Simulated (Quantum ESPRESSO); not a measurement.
# Bands by layer and vacuum level of the (110) face of zinc-blende AlP (18-atom slab), part 4 of 5

Aim: the bands that angle-resolved photoemission would see on the (110) face of zinc-blende AlP (18-atom slab), and the vacuum level.

Quantum ESPRESSO 7.5; DFT, PBEsol, plane waves, ultrasoft GBRV pseudopotentials, scalar-relativistic.

So far, gap on the k-mesh (eV): step 3 (self-consistent run) 1.06.

### 5. Projected DOS and spectra (continued)

Shapes are the site's partial DOS without matrix elements, which overweights lines from ligand s bands. Emission peaks, by row:

```tsv
line	energy (eV)	height (%)
P K-beta	-4.866	52.17
P K-beta	-1.316	100
P K-beta, E along x	-4.816	56.44
P K-beta, E along x	-1.416	99.62
P K-beta, E along y	-4.916	54.35
P K-beta, E along y	-1.266	98.81
P K-beta, E along z	-4.816	46.21
P K-beta, E along z	-1.266	102.6
P L2,3	-9.416	100
P L2,3	-4.716	8.643
P L2,3	-2.666	6.487
P L2,3	-0.366	5.299
Al K-beta	-9.466	65.59
Al K-beta	-4.866	32.36
Al K-beta	-1.566	100
Al K-beta, E along x	-9.466	67.97
Al K-beta, E along x	-4.916	31.79
Al K-beta, E along x	-1.566	99.64
Al K-beta, E along y	-9.466	66.41
Al K-beta, E along y	-4.816	30.32
Al K-beta, E along y	-2.016	102.1
Al K-beta, E along z	-9.466	62.41
Al K-beta, E along z	-4.866	35.15
Al K-beta, E along z	-1.466	100.7
Al L2,3	-9.816	26.38
Al L2,3	-4.916	100
Al L2,3	-2.666	19.64
Al L2,3	-1.516	11.31
```

Recipe: projected DOS times atomic cross section and asymmetry factor (linear light, 0° from the polarisation), occupied states only, a Lorentzian width of 0.2 eV growing by 0.03 eV per eV of binding energy, and a resolution of 0.2 eV. Each atom is damped by exp[−depth/(λ cos θ)], θ = 45° from the normal, λ from the universal curve. Curves are cut 10 eV under the photon energy, above any shell that the free atom's threshold puts out of reach, or at the lower edge of the window: 11.2 eV at 21.2 eV, 11.8 eV at 60 eV, 11.8 eV at 900 eV, 11.8 eV at 1486.7 eV and 11.8 eV at 8047.8 eV. Matrix elements of the solid and inelastic losses aren't modelled, nor non-dipole terms, which matter above 3 keV.

Share of each shell in the spectrum's area (%), by photon energy:

```tsv
shell	21.2 eV	60 eV	900 eV	1486.7 eV	8047.8 eV
P 3s	6.2	27.0	47.5	56.8	75.8
P 3p	84.3	52.5	34.3	24.2	4.6
Al 3s	7.8	9.3	14.4	16.5	19.2
Al 3p	1.8	11.2	3.7	2.5	0.4
```

Cross sections used, in Mb an electron:

```tsv
shell	21.2 eV	60 eV	900 eV	1486.7 eV	8047.8 eV
P 3s	0.075	0.18	0.0022	7.5e-4	1.1e-5
P 3p	0.40	0.17	7.2e-4	1.6e-4	4.8e-7
Al 3s	0.15	0.11	0.0011	3.5e-4	4.3e-6
Al 3p	0.070	0.084	1.9e-4	4.0e-5	1.0e-7
```

### 6. Bands by layer

The bands are solved at chosen points on the fixed potential, and their plane-wave coefficients give each state's share by layer.

The input, bands.in:

```
&control
  calculation = 'bands'
  prefix = 'pes'
  outdir = './tmp'
  pseudo_dir = './pp'
  verbosity = 'high'
/
&system
  ibrav = 0
  nat = 18
  ntyp = 2
  ecutwfc = 40.0
  ecutrho = 200.0
  occupations = 'smearing'
  nbnd = 57
  smearing = 'fd'
  degauss = 0.00147
/
&electrons
  conv_thr = 1.1e-07
  mixing_beta = 0.3
  electron_maxstep = 120
  mixing_mode = 'local-TF'
  diago_full_acc = .true.
/
ATOMIC_SPECIES
P 30.9738 p_pbesol_v1.5.uspp.F.UPF
Al 26.9815 al_pbesol_v1.uspp.F.UPF
CELL_PARAMETERS angstrom
 3.862924300 0.000000000 0.000000000
 0.000000000 5.463001620 0.000000000
 0.000000000 0.000000000 29.751698280
ATOMIC_POSITIONS crystal
P 0.500000000 0.271004150 0.765542460
Al 0.000000000 0.068575640 0.744029740
Al 0.500000000 0.492875960 0.697703710
P 1.000000000 0.742356120 0.694550970
Al 0.000000000 -0.000597590 0.629555590
P 0.500000000 0.252321250 0.630560830
Al 0.500000000 0.500000000 0.564919390
P 1.000000000 0.750000000 0.564919390
Al 0.000000000 0.000000000 0.500000000
P 0.500000000 0.250000000 0.500000000
Al 0.500000000 0.500000000 0.435080610
P 1.000000000 0.750000000 0.435080610
Al 0.000000000 -0.000597590 0.370444410
P 0.500000000 0.252321250 0.369439170
Al 0.500000000 0.492875960 0.302296290
P 1.000000000 0.742356120 0.305449030
Al 0.000000000 0.068575640 0.255970260
P 0.500000000 0.271004150 0.234457540
K_POINTS crystal
36
 0.50000000 0.00000000 0.00000000 1
 0.45000000 0.00000000 0.00000000 1
 0.40000000 0.00000000 0.00000000 1
 0.35000000 0.00000000 0.00000000 1
 0.30000000 0.00000000 0.00000000 1
 0.25000000 0.00000000 0.00000000 1
 ! [... 28 more points ...]
 0.50000000 0.12500000 0.00000000 1
 0.50000000 0.06250000 0.00000000 1
```

The run is started by

```bash
$ OMP_NUM_THREADS=1 mpirun -n 4 pw.x -nk 4 -in bands.in > bands.out
```

The program printed:

```text
[banner, memory and clock lines left out]
Program PWSCF v.7.5 starts

          URL

     Atomic positions and unit cell read from directory:
     ./tmp/pes.save/

     Message from routine setup:
     using ibrav=0 with symmetry is DISCOURAGED, use correct ibrav instead

     G-vector sticks info

     bravais-lattice index     =            0
     lattice parameter (alat)  =       7.2999  a.u.
     unit-cell volume          =    4236.9749 (a.u.)^3
     number of atoms/cell      =           18
     number of atomic types    =            2
     number of electrons       =        72.00
     number of Kohn-Sham states=           57
     kinetic-energy cutoff     =      40.0000  Ry
     charge density cutoff     =     200.0000  Ry
     Exchange-correlation= SLA  PW   PSX  PSC
                           (   1   4  10   8   0   0   0)

     celldm(1)=   7.299869  celldm(2)=   0.000000  celldm(3)=   0.000000
     celldm(4)=   0.000000  celldm(5)=   0.000000  celldm(6)=   0.000000

     crystal axes: (cart. coord. in units of alat)
               a(1) = (   1.000000   0.000000   0.000000 )
               a(2) = (   0.000000   1.414214   0.000000 )
               a(3) = (   0.000000   0.000000   7.701859 )

     reciprocal axes: (cart. coord. in units 2 pi/alat)
               b(1) = (  1.000000  0.000000  0.000000 )
               b(2) = (  0.000000  0.707107  0.000000 )
               b(3) = (  0.000000  0.000000  0.129839 )

     PseudoPot. # 1 for P  read from file:
     ./pp/p_pbesol_v1.5.uspp.F.UPF
     Pseudo is Ultrasoft + core correction, Zval =  5.0
     Generated by new atomic code, or converted to UPF format
     Using radial grid of  903 points,  6 beta functions with:
                l(1) =   0
                l(2) =   0
                l(3) =   1
                l(4) =   1
                l(5) =   2
                l(6) =   2
     Q(r) pseudized with  8 coefficients,  rinner =    1.300   1.300   1.300
                                                       1.300   1.300

     PseudoPot. # 2 for Al read from file:
     ./pp/al_pbesol_v1.uspp.F.UPF
     Pseudo is Ultrasoft + core correction, Zval =  3.0
     Generated by new atomic code, or converted to UPF format
     Using radial grid of  893 points,  3 beta functions with:
                l(1) =   0
                l(2) =   1
                l(3) =   2
     Q(r) pseudized with  8 coefficients,  rinner =    0.900   0.900   0.900
                                                       0.900   0.900

     atomic species   valence    mass     pseudopotential
     P                 5.00    30.97380     P ( 1.00)
     Al                3.00    26.98150     Al( 1.00)

      4 Sym. Ops. (no inversion) found

                                    s                        frac. trans.

      isym =  1     identity

 cryst.   s( 1) = (     1          0          0      )
                  (     0          1          0      )
                  (     0          0          1      )

 cart.    s( 1) = (  1.0000000  0.0000000  0.0000000 )
                  (  0.0000000  1.0000000  0.0000000 )
                  (  0.0000000  0.0000000  1.0000000 )

      isym =  2     180 deg rotation - cart. axis [0,1,0]

 cryst.   s( 2) = (    -1          0          0      )
                  (     0          1          0      )
                  (     0          0         -1      )

 cart.    s( 2) = ( -1.0000000  0.0000000  0.0000000 )
                  (  0.0000000  1.0000000  0.0000000 )
                  (  0.0000000  0.0000000 -1.0000000 )

      isym =  3     inv. 180 deg rotation - cart. axis [0,0,1]

 cryst.   s( 3) = (     1          0          0      )
                  (     0          1          0      )
                  (     0          0         -1      )

 cart.    s( 3) = (  1.0000000  0.0000000  0.0000000 )
                  (  0.0000000  1.0000000  0.0000000 )
                  (  0.0000000  0.0000000 -1.0000000 )

      isym =  4     inv. 180 deg rotation - cart. axis [1,0,0]

 cryst.   s( 4) = (    -1          0          0      )
                  (     0          1          0      )
                  (     0          0          1      )

 cart.    s( 4) = ( -1.0000000  0.0000000  0.0000000 )
                  (  0.0000000  1.0000000  0.0000000 )
                  (  0.0000000  0.0000000  1.0000000 )

   Cartesian axes

     site n.     atom                  positions (alat units)
         1        P      tau(   1) = (   0.5000000   0.3832579   5.8961001  )
         2        Al     tau(   2) = (   0.0000000   0.0969806   5.7304121  )
         3        Al     tau(   3) = (   0.5000000   0.6970321   5.3736156  )
         4        P      tau(   4) = (   1.0000000   1.0498504   5.3493336  )
         5        Al     tau(   5) = (   0.0000000  -0.0008451   4.8487484  )
         6        P      tau(   6) = (   0.5000000   0.3568362   4.8564906  )
         7        Al     tau(   7) = (   0.5000000   0.7071070   4.3509295  )
         8        P      tau(   8) = (   1.0000000   1.0606605   4.3509295  )
         9        Al     tau(   9) = (   0.0000000   0.0000000   3.8509295  )
        10        P      tau(  10) = (   0.5000000   0.3535535   3.8509295  )
        11        Al     tau(  11) = (   0.5000000   0.7071070   3.3509295  )
        12        P      tau(  12) = (   1.0000000   1.0606605   3.3509295  )
        13        Al     tau(  13) = (   0.0000000  -0.0008451   2.8531106  )
        14        P      tau(  14) = (   0.5000000   0.3568362   2.8453684  )
        15        Al     tau(  15) = (   0.5000000   0.6970321   2.3282434  )
        16        P      tau(  16) = (   1.0000000   1.0498504   2.3525254  )
        17        Al     tau(  17) = (   0.0000000   0.0969806   1.9714469  )
        18        P      tau(  18) = (   0.5000000   0.3832579   1.8057589  )

   Crystallographic axes

     site n.     atom                  positions (cryst. coord.)
         1        P      tau(   1) = (  0.5000000  0.2710042  0.7655425  )
         2        Al     tau(   2) = (  0.0000000  0.0685756  0.7440297  )
         3        Al     tau(   3) = (  0.5000000  0.4928760  0.6977037  )
         4        P      tau(   4) = (  1.0000000  0.7423561  0.6945510  )
         5        Al     tau(   5) = (  0.0000000 -0.0005976  0.6295556  )
         6        P      tau(   6) = (  0.5000000  0.2523213  0.6305608  )
         7        Al     tau(   7) = (  0.5000000  0.5000000  0.5649194  )
         8        P      tau(   8) = (  1.0000000  0.7500000  0.5649194  )
         9        Al     tau(   9) = (  0.0000000  0.0000000  0.5000000  )
        10        P      tau(  10) = (  0.5000000  0.2500000  0.5000000  )
        11        Al     tau(  11) = (  0.5000000  0.5000000  0.4350806  )
[...]
cart. coord. in units 2pi/alat
        k(    1) = (   0.5000000   0.0000000   0.0000000), wk =   0.0555556
        k(    2) = (   0.4500000   0.0000000   0.0000000), wk =   0.0555556
        k(    3) = (   0.4000000   0.0000000   0.0000000), wk =   0.0555556
        k(    4) = (   0.3500000   0.0000000   0.0000000), wk =   0.0555556
        k(    5) = (   0.3000000   0.0000000   0.0000000), wk =   0.0555556
        k(    6) = (   0.2500000   0.0000000   0.0000000), wk =   0.0555556
        k(    7) = (   0.2000000   0.0000000   0.0000000), wk =   0.0555556
        k(    8) = (   0.1500000   0.0000000   0.0000000), wk =   0.0555556
        k(    9) = (   0.1000000   0.0000000   0.0000000), wk =   0.0555556
        k(   10) = (   0.0500000   0.0000000   0.0000000), wk =   0.0555556
        k(   11) = (   0.0000000   0.0000000   0.0000000), wk =   0.0555556
        k(   12) = (   0.0000000   0.0441942   0.0000000), wk =   0.0555556
        k(   13) = (   0.0000000   0.0883883   0.0000000), wk =   0.0555556
        k(   14) = (   0.0000000   0.1325825   0.0000000), wk =   0.0555556
        k(   15) = (   0.0000000   0.1767766   0.0000000), wk =   0.0555556
        k(   16) = (   0.0000000   0.2209708   0.0000000), wk =   0.0555556
[...]
cryst. coord.
[...]
k(   29) = (   0.5000000   0.5000000   0.0000000), wk =   0.0555556
        k(   30) = (   0.5000000   0.4375000   0.0000000), wk =   0.0555556
        k(   31) = (   0.5000000   0.3750000   0.0000000), wk =   0.0555556
        k(   32) = (   0.5000000   0.3125000   0.0000000), wk =   0.0555556
        k(   33) = (   0.5000000   0.2500000   0.0000000), wk =   0.0555556
        k(   34) = (   0.5000000   0.1875000   0.0000000), wk =   0.0555556
        k(   35) = (   0.5000000   0.1250000   0.0000000), wk =   0.0555556
        k(   36) = (   0.5000000   0.0625000   0.0000000), wk =   0.0555556

     Dense  grid:   202599 G-vectors     FFT dimensions: (  36,  48, 256)

     Smooth grid:   144811 G-vectors     FFT dimensions: (  30,  45, 240)

     Dynamical RAM for                 wfc:      15.74 MB

     Dynamical RAM for     wfc (w. buffer):      15.74 MB

     Dynamical RAM for           str. fact:       6.18 MB

     Dynamical RAM for           local pot:       0.00 MB

     Dynamical RAM for          nlocal pot:      67.12 MB

     Dynamical RAM for                qrad:       2.27 MB

     Dynamical RAM for          rho,v,vnew:      19.40 MB

     Dynamical RAM for           G-vectors:      12.70 MB

     Dynamical RAM for          h,s,v(r/c):       0.59 MB

     Dynamical RAM for          <psi|beta>:       0.21 MB

     Dynamical RAM for                 psi:      31.49 MB

     Dynamical RAM for                hpsi:      31.49 MB

     Dynamical RAM for                spsi:      31.49 MB

     Dynamical RAM for      wfcinit/wfcrot:      31.56 MB

     Dynamical RAM for           addusdens:     153.02 MB

     The potential is recalculated from file :
     ./tmp/pes.save/charge-density

     negative rho (up, down):  4.437E-04 0.000E+00
     Starting wfcs are   72 randomized atomic wfcs

     Band Structure Calculation
     Davidson diagonalization with overlap

     Computing kpt #:     1  of     9 on this pool

     Computing kpt #:     2  of     9 on this pool

     Computing kpt #:     3  of     9 on this pool

     Computing kpt #:     4  of     9 on this pool

     Computing kpt #:     5  of     9 on this pool
     c_bands:  1 eigenvalues not converged

     Computing kpt #:     6  of     9 on this pool

     Computing kpt #:     7  of     9 on this pool

     Computing kpt #:     8  of     9 on this pool

     Computing kpt #:     9  of     9 on this pool

     ethr =  1.53E-10,  avg # of iterations = 99.2

     End of band structure calculation

          k = 0.5000 0.0000 0.0000 ( 18102 PWs)   bands (ev):

    -9.4451  -9.3448  -9.3166  -9.1011  -9.0726  -8.8512  -8.8056  -8.3704
    -8.3435  -4.6783  -4.6528  -4.3129  -4.2456  -4.0841  -4.0010  -3.9330
    -3.9243  -3.8619  -2.5455  -2.5143  -2.2495  -2.1542  -1.9702  -1.8251
    -1.7263  -1.6746  -1.6075  -1.5053  -1.4871  -1.1362  -1.0345  -0.8642
    -0.7477  -0.5786  -0.0265   0.1001   1.5648   1.7266   2.3061   2.9023
     2.9417   3.0074   3.2760   3.3763   3.7078   3.8561   4.2330   4.2592
     4.6485   4.7122   4.8901   5.3122   5.5759   5.8808   5.9092   5.9795
     6.1164

          k = 0.4500 0.0000 0.0000 ( 18100 PWs)   bands (ev):

    -9.6350  -9.4559  -9.2239  -9.1224  -8.9943  -8.8402  -8.7883  -8.3686
    -8.3605  -4.6478  -4.6423  -4.3032  -4.2646  -4.1377  -4.1313  -3.9239
    -3.6868  -3.5828  -2.6789  -2.6005  -2.3589  -1.9956  -1.9349  -1.7596
    -1.7246  -1.6791  -1.6748  -1.4799  -1.4758  -1.1353  -1.0494  -0.8441
    -0.7840  -0.5334  -0.0353   0.1008   1.6393   1.7718   2.3832   2.8511
     3.0072   3.0525   3.3544   3.4963   3.6479   3.8330   4.1937   4.3865
     4.5584   4.7642   4.9020   5.3331   5.6288   5.8237   5.8719   6.0326
     6.1693

          k = 0.4000 0.0000 0.0000 ( 18118 PWs)   bands (ev):

    -9.8710  -9.6724  -9.3779  -8.9978  -8.9646  -8.8001  -8.7304  -8.3971
    -8.3773  -4.5901  -4.5838  -4.3189  -4.3126  -4.2557  -3.9976  -3.6400
[...]
6.3089

          k = 0.3500 0.0000 0.0000 ( 18126 PWs)   bands (ev):

[...]
6.5368

          k = 0.3000 0.0000 0.0000 ( 18127 PWs)   bands (ev):

[...]
6.4833

          k = 0.2500 0.0000 0.0000 ( 18139 PWs)   bands (ev):

[...]
6.1305

          k = 0.2000 0.0000 0.0000 ( 18123 PWs)   bands (ev):

[...]
6.0859

          k = 0.1500 0.0000 0.0000 ( 18127 PWs)   bands (ev):

[...]
5.8463

          k = 0.1000 0.0000 0.0000 ( 18151 PWs)   bands (ev):

[...]
5.7846

          k = 0.0500 0.0000 0.0000 ( 18137 PWs)   bands (ev):

[...]
5.7647

          k = 0.0000 0.0000 0.0000 ( 18135 PWs)   bands (ev):

[...]
5.6983

          k = 0.0000 0.0442 0.0000 ( 18171 PWs)   bands (ev):

[...]
5.6750

          k = 0.0000 0.0884 0.0000 ( 18167 PWs)   bands (ev):

[...]
5.7156

          k = 0.0000 0.1326 0.0000 ( 18147 PWs)   bands (ev):

[...]
5.6117

          k = 0.0000 0.1768 0.0000 ( 18151 PWs)   bands (ev):

[...]
5.6395

          k = 0.0000 0.2210 0.0000 ( 18119 PWs)   bands (ev):

[...]
5.7441

[...]
k = 0.5000 0.3536 0.0000 ( 18076 PWs)   bands (ev):

[...]
6.0996

          k = 0.5000 0.3094 0.0000 ( 18072 PWs)   bands (ev):

[...]
6.2624

          k = 0.5000 0.2652 0.0000 ( 18084 PWs)   bands (ev):

[...]
6.3050

          k = 0.5000 0.2210 0.0000 ( 18078 PWs)   bands (ev):

[...]
6.3644

          k = 0.5000 0.1768 0.0000 ( 18090 PWs)   bands (ev):

[...]
6.3654

          k = 0.5000 0.1326 0.0000 ( 18078 PWs)   bands (ev):

[...]
6.3299

          k = 0.5000 0.0884 0.0000 ( 18104 PWs)   bands (ev):

[...]
4.5521   4.7737   4.8234   5.1573   5.7076   5.7265   6.0052   6.1454
     6.1583

          k = 0.5000 0.0442 0.0000 ( 18082 PWs)   bands (ev):

    -9.4405  -9.3405  -9.3120  -9.0973  -9.0687  -8.8482  -8.8030  -8.3684
    -8.3418  -4.6689  -4.6450  -4.3119  -4.2540  -4.1163  -4.0664  -4.0026
    -3.9711  -3.9321  -2.4642  -2.4480  -2.1685  -2.1455  -1.9669  -1.8888
    -1.8148  -1.6797  -1.6441  -1.4553  -1.4521  -1.1251  -1.0339  -0.8529
    -0.7249  -0.5768  -0.0206   0.1056   1.6178   1.7479   2.3641   2.8615
     2.9844   3.0140   3.3948   3.4791   3.6696   3.7923   4.3147   4.3474
     4.6008   4.7365   4.8369   5.2524   5.6422   5.8554   5.9498   5.9640
     6.1115

     XML data file, pseudopotentials, collected wavefunctions

                                        0.00s GPU  (     957 calls)
```

It took 8 min on 4 MPI ranks of Arm Neoverse V2, shared host; 32 min of CPU time.

(Continued in part 5 of 5.)

[Logs are printed without paths, hosts, clocks, repeated set-up lines and the standing remarks that a program may print on its own settings, such as how far it seeks lower states.]

[Hosts, paths, dates, database ids (printed as entryN), source tags and the programs' standing remarks are cut or masked in the printed files.]

[Maps of the electrostatic potential energy from the unnamed code leave out the sawtooth potential of an applied field or a dipole correction, so their vacuum need not be flat; work functions include it.]
